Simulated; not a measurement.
# λ, α²F and ρ(T) of LaBRh3 (Pm-3m), part 2 of 3

The plan: relax LaBRh3 (Pm-3m), check its phonons, and, if the lattice is stable, compute its Eliashberg function and ρ(T).

DFT PBEsol, scalar-relativistic, plane waves, PAW; PAW set soft_1.

So far. Step 2 (A first look on a coarse mesh): The start is at -2.3 GPa on this mesh and has no gap. Step 3 (Relaxing cell and atoms): The largest force is now zero by symmetry and the largest stress component 0.035 GPa, small enough for phonons. The relaxed cell has a = 4.224 Å (conventional setting).

## 4. Electron–phonon run: q 2×2×2, k 4×4×4, scattering 8×8×8

The cheapest meshes give a first estimate and the cost of a run.

File input.yaml:

```yaml
crystal:
  lattice:
    - [4.2240257313, 0.0, 0.0]
    - [0.0, 4.2240257313, 0.0]
    - [0.0, 0.0, 4.2240257313]
  atoms:
    - { symbol: La, position: [0.0, 0.0, 0.0] }
    - { symbol: B, position: [0.5, 0.5, 0.5] }
    - { symbol: Rh, position: [0.0, 0.5, 0.5] }
    - { symbol: Rh, position: [0.5, 0.0, 0.5] }
    - { symbol: Rh, position: [0.5, 0.5, 0.0] }
kpoints:
  mp_grid: { grid: [4, 4, 4] }
hamiltonian:
  xc: pbesol
  pseudopotentials: { kind: paw, paw: { folder: soft_1 }, xc_functional: pbe }
scf:
  occupations: { method: methfessel_paxton, width: 0.2 }
output:
  eigenvalues: true
phonons:
  method: dfpt
  qmesh: [2, 2, 2]
  temperatures: { t_max: 1000, t_step: 50 }
  qpath:
    path:
      - [[0.0, 0.0, 0.0], [0.0, 0.5, 0.0], [0.5, 0.5, 0.0], [0.0, 0.0, 0.0], [0.5, 0.5, 0.5], [0.0, 0.5, 0.0]]
      - [[0.5, 0.5, 0.5], [0.5, 0.5, 0.0]]
    npoints: 10
  electrical_resistivity:
    mesh: [8, 8, 8]
    temperatures: [20.0, 50.0, 80.0, 100.0, 150.0, 200.0, 273.0, 300.0, 400.0, 500.0, 600.0, 800.0]
  superconductivity: { mesh: [8, 8, 8], eliashberg_equations: false }
  electron_occupations: "off"
```

Run with:

```console
$ dft run input.yaml --threads 8 --pin off --max-ram 20480MiB --backend cpu --events-out ev --progress --plain --runs-dir out
```

Numbers of over 12 decimals in the logs are rounded to 6 here.

Output:

```text
[...]
Crystal: 5 atoms, lattice volume = 75.367 Å³
Basis set: ecut = 420 eV, 1419 PW (Γ), exchange–correlation on 60×60×60 points (8 copies of the dense FFT grid, shifted against one another)
Bands: 39, of which v1, the nominal top of the filled ones, is band 33 counted from 1 (32 counted from 0)
Symmetry: 48 space group operations
k-points: 10 of 64
[...]
SCF iter   1: F=—  HF=-25345.044301 eV  |F-HF|=—  |Δ(HF+E_count)|=         —  Δρ=3.65e-1  dr2=1.82e2  ethr=3.10e-3  ⟨swp⟩=4.2  Hψ=3115  notcnv=0
[...]
SCF iter  15: F=-25333.927703 eV  HF=-25333.927703 eV  |F-HF|=7.28e-12  |Δ(HF+E_count)|=    0.00e0  S|Δr|=    0.00e0  Δρ=7.63e-9  dr2=7.11e-14  ethr=1.00e-12  ⟨swp⟩=4.9  Hψ=1538  notcnv=0
SCF 1 converged in 15 iterations: F = -25333.927703 eV  dr2 = 7.11e-14
[...]
phonons: the bands overlap, so this run is a metal and interpolates without the dipole-dipole term. If the crystal is really an insulator or semiconductor, its LO-TO splitting is missing
NSCF: frozen V_eff on 10 k-points
[...]
DFPT response loops at q = (0, 0, 0) (fractional): preconditioner auto → Kerker (q_TF=auto, 2.662 Å⁻¹) (partly filled bands, converged f_vac=0.000); β = 1.00, the filter's whole step (`scf.mixing.beta` (0.50) is not read by the response loops under this deck's `scf.mixing.preconditioner`; to damp them name `kerker` or `kerker_dos`, under which they read `scf.mixing.beta`, and type it under 1.00, their step now; both keys bind the ground state too); Broyden in place of MSR1
[...]
Bands: 45, of which v1, the nominal top of the filled ones, is band 33 counted from 1 (32 counted from 0)
SCF iter   1: F=—  HF=-25345.044301 eV  |F-HF|=—  |Δ(HF+E_count)|=         —  Δρ=3.65e-1  dr2=1.82e2  ethr=3.10e-3  ⟨swp⟩=4.2  Hψ=1634  notcnv=0
[...]
SCF iter  15: F=-25333.927703 eV  HF=-25333.927703 eV  |F-HF|=0.00e0  |Δ(HF+E_count)|=    0.00e0  S|Δr|=    0.00e0  Δρ=8.61e-9  dr2=8.84e-14  ethr=1.00e-12  ⟨swp⟩=2.1  Hψ=733  notcnv=0
SCF 2 converged in 15 iterations: F = -25333.927703 eV  dr2 = 8.84e-14
[...]
SCF converged after 15 iterations
Stability not checked: this state was not tested for a lower state beside it, because cold or Methfessel-Paxton smearing, or corrected tetrahedra, fill the levels in a way that the test cannot read (fill_not_monotonic; see scf.lower_state_search)
Free energy (F): -25333.927703 eV
[...]
Internal energy: -25333.942049 eV  (E = F + TS)
E sigma→0 (E₀):  -25333.931290 eV
Entropy (-TS):   0.014345 eV (2.869 meV/atom)
Fermi energy:    17.911031 eV
[...]
--- Band table (eV; the first three rows and the last of 10) ---
  k-point 0: bands = [... 29 lower, 17.4393, 17.4393, 18.1941, 18.2163, 18.2163, 18.2163, 21.4551, 21.4551, ... 8 higher]
  k-point 1: bands = [... 29 lower, 16.7243, 17.5826, 17.7499, 18.2174, 19.3554, 19.3554, 21.4002, 21.4952, ... 8 higher]
  k-point 2: bands = [... 29 lower, 16.8719, 17.0444, 17.2069, 18.2185, 19.7473, 19.7473, 21.3276, 21.4626, ... 8 higher]
  k-point 9: bands = [... 29 lower, 18.0497, 18.0497, 18.0497, 20.0877, 20.0877, 20.0877, 20.8312, 20.8312, ... 8 higher]
--- Phonons (Γ-DFPT): 4 representative perturbations + reference (Σ response iterations 16) ---
  ASR residual: 6.260e-6 → 0.000e0 eV/Å²; symmetrization residual: 7.087e-7 eV/Å²
  ASR residual per site (eV/Å²): 1.40e-6 6.26e-6 4.99e-7 4.99e-7 4.99e-7
  Γ frequencies (cm⁻¹): 0.00 0.00 0.00 92.75 92.75 92.75 147.37 147.37 147.37 160.01 160.01 160.01 491.07 491.07 491.07
--- Phonons (arbitrary-q DFPT): 4 irreducible q on the 2×2×2 mesh ---
  q = [0.0000, 0.0000, 0.0000] (star 1, of the zone-centre solve; hermiticity 1.07e-7, symmetrization 2.84e-12): -0.00 0.00 0.00 92.75 92.75 92.75 147.37 147.37 147.37 160.01 160.01 160.01 491.07 491.07 491.07
  q = [0.0000, 0.0000, -0.5000] (star 3, 9 solved perturbations in 216 linear systems a pass and spin channel, the states on 27 of 64 k-point pairs; hermiticity 1.03e-7, symmetrization 3.65e-13): 81.52 81.52 87.03 87.03 130.93 130.93 143.11 152.50 155.23 155.23 155.52 195.94 494.47 494.47 613.12
[...]
sum rule: each row above includes the acoustic sum rule's correction from the zone centre's row sums; it moved no ω² by more than (0.40 cm⁻¹)²
  mesh force constants: q→R imaginary residual 8.38e-18; ASR residual 6.260e-6 → 0.000e0 eV/Å²; symmetrization residual 8.882e-15 eV/Å²
  interpolated dispersion: 62 rows × 15 modes
  density of states and harmonic sums: on the 16×16×16 q-mesh, interpolated from the force constants of a 2×2×2 supercell (no non-analytic term)
  largest difference from the sums on the solved wave vectors: F 5.93e-2 eV, S 9.15e-5 and C_V 3.22e-5 eV/K
  zero-point energy: 0.203521 eV/cell   skipped modes (ω ≤ 0): 3   left out of the sums: 4.88e-5 of the cell's modes: C_V's classical limit lies that fraction below 3 k_B per atom; for a crystal, a wire or a layer, F and S can be off by more, and a phonons.interpolated_qmesh denser along its periods is the remedy for the sampling
--- Electrical resistivity: potentials and phonons of a 2×2×2 supercell ---
  scattering by harmonic phonons alone, with no dipole-dipole term; scattering by other electrons, impurities, surfaces and spin disorder is left out, and so is spin–orbit coupling
  the resistivity is that of a variational response, whose dependence on the energy is improved iteratively
  at the Fermi level of each mesh (of a tensor a third of its trace):
           mesh   spin    states/(eV spin)  plasma energy (eV)         λ      λ_tr    ħω_log (meV)
          8×8×8                     2.1278              3.9997    0.2763    0.3079          15.905
          4×4×4                     0.9948              3.0878    0.1699    0.1771          16.096
  resistivity on the deck's mesh, µΩ·cm:
     T (K)       trace/3  mesh converged            xx            yy            zz    lowest order   relaxation time
     20.00     3.0423e-2              no     3.0423e-2     3.0423e-2     3.0423e-2       6.6314e-2         3.1426e-2
     50.00      1.1934e0              no      1.1934e0      1.1934e0      1.1934e0        1.5361e0          1.1326e0
     80.00      3.6262e0              no      3.6262e0      3.6262e0      3.6262e0        4.0090e0          3.3688e0
    100.00      5.3510e0              no      5.3510e0      5.3510e0      5.3510e0        5.7090e0          4.9523e0
    150.00      9.4882e0              no      9.4882e0      9.4882e0      9.4882e0        9.8565e0          8.7693e0
    200.00      1.3461e1              no      1.3461e1      1.3461e1      1.3461e1        1.3919e1          1.2452e1
    273.00      1.9127e1              no      1.9127e1      1.9127e1      1.9127e1        1.9798e1          1.7720e1
    300.00      2.1185e1              no      2.1185e1      2.1185e1      2.1185e1        2.1959e1          1.9631e1
    400.00      2.8540e1              no      2.8540e1      2.8540e1      2.8540e1        2.9880e1          2.6456e1
    500.00      3.5346e1              no      3.5346e1      3.5346e1      3.5346e1        3.7646e1          3.2724e1
    600.00      4.1435e1              no      4.1435e1      4.1435e1      4.1435e1        4.5268e1          3.8234e1
    800.00      5.1565e1              no      5.1565e1      5.1565e1      5.1565e1        6.0147e1          4.7072e1
  mean free path at 20 K (of a tensor a third of its trace): 10043 nm by what each carries, 4183 by the Fermi surface alone
  Hall coefficient in a weak field at 20 K (a third of the trace): 8.886e-10 m³/C (how far it moves between the two finest meshes is not known); by each state's relaxation time: 9.182e-10 m³/C; by a constant relaxation time: 4.607e-10 m³/C
[...]
the resistivity times a path that all electrons share, by the Fermi surface of the deck's mesh alone (a third of the trace): 1.273e-15 Ω·m²
  not converged in the mesh (λ; λ_tr; the resistivity at 20 K by 31.98 %; the resistivity at 50 K by 17.08 %; the resistivity at 80 K by 10.59 %; the resistivity at 100 K by 8.54 %; the resistivity at 150 K by 5.33 %; the resistivity at 200 K by 2.25 %; the resistivity at 273 K by 2.29 %; the resistivity at 300 K by 3.87 %; the resistivity at 400 K by 9.00 %; the resistivity at 500 K by 14.71 %; the resistivity at 60 [...]
  vibrations of 8 cells: unjudged by the run; compare a larger repeat
  the changes of the potential over all sites missed a rigid shift's by 0.00 % (the site terms' by 0.00 %)
  between the force constants' wavevectors the phonons are obtained by Fourier interpolation alone: phonons.electron_occupations is off
--- Superconductivity: potentials and phonons of a 2×2×2 supercell ---
  pairing by harmonic phonons, in the closed forms alone; spin fluctuations are left out, and so is spin–orbit coupling
           mesh         λ    ħω_log (meV)  μ* declared at (meV)
          8×8×8    0.2763          15.905               24.758
          4×4×4    0.1699          16.096               22.622
  λ by the species' shares of the modes' patterns: La 0.0637, B 0.0241, Rh 0.1885
  transition temperature on the deck's mesh (K), isotropic and anisotropic, restricted to the Fermi surface (FSR) and over the full bandwidth (FBW), and the last with the density of states resolved in a narrower window:
        μ*   McMillan   Allen–Dynes      iso. FSR      iso. FBW    aniso. FSR    aniso. FBW  narrow window
      0.08      0.107         0.108             -             -             -             -              -
      0.10      0.037         0.037             -             -             -             -              -
      0.12      0.009         0.009             -             -             -             -              -
      0.13      0.003         0.003             -             -             -             -              -
      0.14      0.001         0.001             -             -             -             -              -
      0.16      0.000         0.000             -             -             -             -              -
      0.20      0.000         0.000             -             -             -             -              -
  not judged without the Eliashberg equations: between neighbouring meshes, the two finest first, λ moves by 38.52 %
  vibrations of 8 cells: unjudged by the run; compare a larger repeat
[...]
```

It took 53 s on 8 threads of Arm Neoverse V2, shared host; peak memory 0.99 GiB; 6 min of CPU time.

Numbers from this step:

```yaml
zero_point_energy: 0.2035 eV/cell
share_of_imaginary_modes_in_the_plain_interpolation_between_solved_wavevectors: 0
highest_frequency_solved_or_plainly_interpolated: 623.2 cm⁻¹
debye_temperature_second_moment: 517 K
resistivity_at_300_k: 21.18 μΩ cm
coupling_constant_lambda: 0.2763
density_of_states_at_the_fermi_level: 2.128 states/eV a spin and cell
log_mean_phonon_energy_omega_log: 15.9 meV
transport_coupling_constant_lambda_tr: 0.3079, 0.3079, 0.3079 (xx, yy, zz)
drude_plasma_energy: 4, 4, 4 eV (xx, yy, zz)
resistivity_times_mean_free_path: 12.73, 12.73, 12.73 × 10⁻¹⁶ Ω m² (xx, yy, zz)
second_moment_phonon_energy_omega: 24.76 meV
```

The Eliashberg function α²F has structure finer than the step of the table below, so its rows give means over 2 meV, whole bins alone (the curve runs from 0.302 to 77.0 meV). Peaks (meV: height): α²F 11.2: 0.131, 16.6: 0.348, 20.2: 0.287, 74.5: 0.153; α²F tr 16.6: 0.452, 20.2: 0.317, 74.5: 0.114.

Eliashberg function α²F against phonon energy; means over each step:

```csv
phonon energy (meV),α²F,α²F tr
2,3.5e-4,1.5e-4
4,0.00329,0.00181
6,0.0101,0.00862
8,0.0258,0.0283
10,0.0699,0.0878
12,0.107,0.118
14,0.112,0.113
16,0.208,0.258
18,0.186,0.245
20,0.188,0.197
22,0.0120,0.0113
24,0.0105,0.00955
26,0.00857,0.00898
28,0.00580,0.00531
30,0.00152,8.0e-4
32,0,0
34,0,0
36,0,0
38,0,0
40,0,0
42,0,0
44,0,0
46,0,0
48,0,0
50,0,0
52,0,0
54,0,0
56,0,0
58,0,0
60,1.8e-4,3.9e-4
62,0.00834,0.00983
64,0.0165,0.0154
66,0.0182,0.0163
68,0.0327,0.0272
70,0.0412,0.0315
72,0.0428,0.0326
74,0.0962,0.0736
```

Resistivity, by row:

```csv
T (K),ρ_xx (μΩ cm),ρ_yy,ρ_zz,"ρ by Ziman's lowest order, mean","ρ by relaxation times, mean",within 2 % of the coarser mesh
20,0.03042,0.03042,0.03042,0.06631,0.03143,no
50,1.193,1.193,1.193,1.536,1.133,no
80,3.626,3.626,3.626,4.009,3.369,no
100,5.351,5.351,5.351,5.709,4.952,no
150,9.488,9.488,9.488,9.856,8.769,no
200,13.46,13.46,13.46,13.92,12.45,no
273,19.13,19.13,19.13,19.8,17.72,no
300,21.18,21.18,21.18,21.96,19.63,no
400,28.54,28.54,28.54,29.88,26.46,no
500,35.35,35.35,35.35,37.65,32.72,no
600,41.43,41.43,41.43,45.27,38.23,no
800,51.56,51.56,51.56,60.15,47.07,no
```

By its own test the run is not converged in the mesh. λ = 0.276 and 21.2 μΩ cm at 300 K. By the run's own test λ moves by 39 % between its two finest scattering meshes.

## 5. Coupling and resistivity: q 2×2×2, k 6×6×6, scattering 8×8×8

The next rung changes the k mesh of the density and its response; the phonon self-energy between the q points, now taken in.

Changes to input.yaml since step 4:

```diff
@@ -12,3 +12,3 @@
 kpoints:
-  mp_grid: { grid: [4, 4, 4] }
+  mp_grid: { grid: [6, 6, 6] }
 hamiltonian:
@@ -32,3 +32,2 @@
     temperatures: [20.0, 50.0, 80.0, 100.0, 150.0, 200.0, 273.0, 300.0, 400.0, 500.0, 600.0, 800.0]
-  superconductivity: { mesh: [8, 8, 8], eliashberg_equations: false }
-  electron_occupations: "off"
+  superconductivity: { mesh: [8, 8, 8] }
```

Output:

```text
[...]
Crystal: 5 atoms, lattice volume = 75.367 Å³
Basis set: ecut = 420 eV, 1419 PW (Γ), exchange–correlation on 60×60×60 points (8 copies of the dense FFT grid, shifted against one another)
Bands: 39, of which v1, the nominal top of the filled ones, is band 33 counted from 1 (32 counted from 0)
Symmetry: 48 space group operations
k-points: 20 of 216
[...]
not converged in the mesh (λ): between neighbouring meshes, the two finest first, λ moves by 36.83 % and the anisotropic transition temperature over the full bandwidth at μ* = 0.13 by nothing (neither mesh has one); converged means that the two finest part by at most 2.00 % and 5.00 %
  vibrations of 8 cells: unjudged by the run; compare a larger repeat
[...]
[key lines of the parts left out:]
SCF converged after 14 iterations
Free energy (F): -25333.900553 eV
Fermi energy:    17.987278 eV
```

It took 2.9 min on 8 threads; peak memory 4.6 GiB; 22 min of CPU time.

Numbers from this step:

```
zero-point energy                                 : 0.1999 eV/cell
highest frequency, solved or plainly interpolated : 607.6 cm⁻¹
Debye temperature (second moment)                 : 510 K
resistivity at 300 K                              : 22.89 μΩ cm
coupling constant λ                               : 0.2886
density of states at the Fermi level              : 2.103 states/eV a spin and cell
log mean phonon energy ħω_log                     : 14.4 meV
transport coupling constant λ_tr                  : 0.3288, 0.3288, 0.3288 (xx, yy, zz)
Drude plasma energy                               : 4.001, 4.001, 4.001 eV (xx, yy, zz)
resistivity times mean free path                  : 12.77, 12.77, 12.77 × 10⁻¹⁶ Ω m² (xx, yy, zz)
second-moment phonon energy ħω₂                   : 22.18 meV
```

By its own test the run is not converged in the mesh. λ = 0.289 and 22.9 μΩ cm at 300 K, against 0.276 and 21.2 in the run with q 2×2×2, k 4×4×4, scattering 8×8×8 (+4.5 % and +8.1 %). By the run's own test λ moves by 37 % between its two finest scattering meshes.

[end of part 2 of 3]

[Logs are printed without paths, hosts, clocks, repeated set-up lines and the standing remarks that a program may print on its own settings, such as how far it seeks lower states.]

[Hosts, paths, dates, database ids (printed as entryN), source tags and the programs' standing remarks are cut or masked in the printed files.]
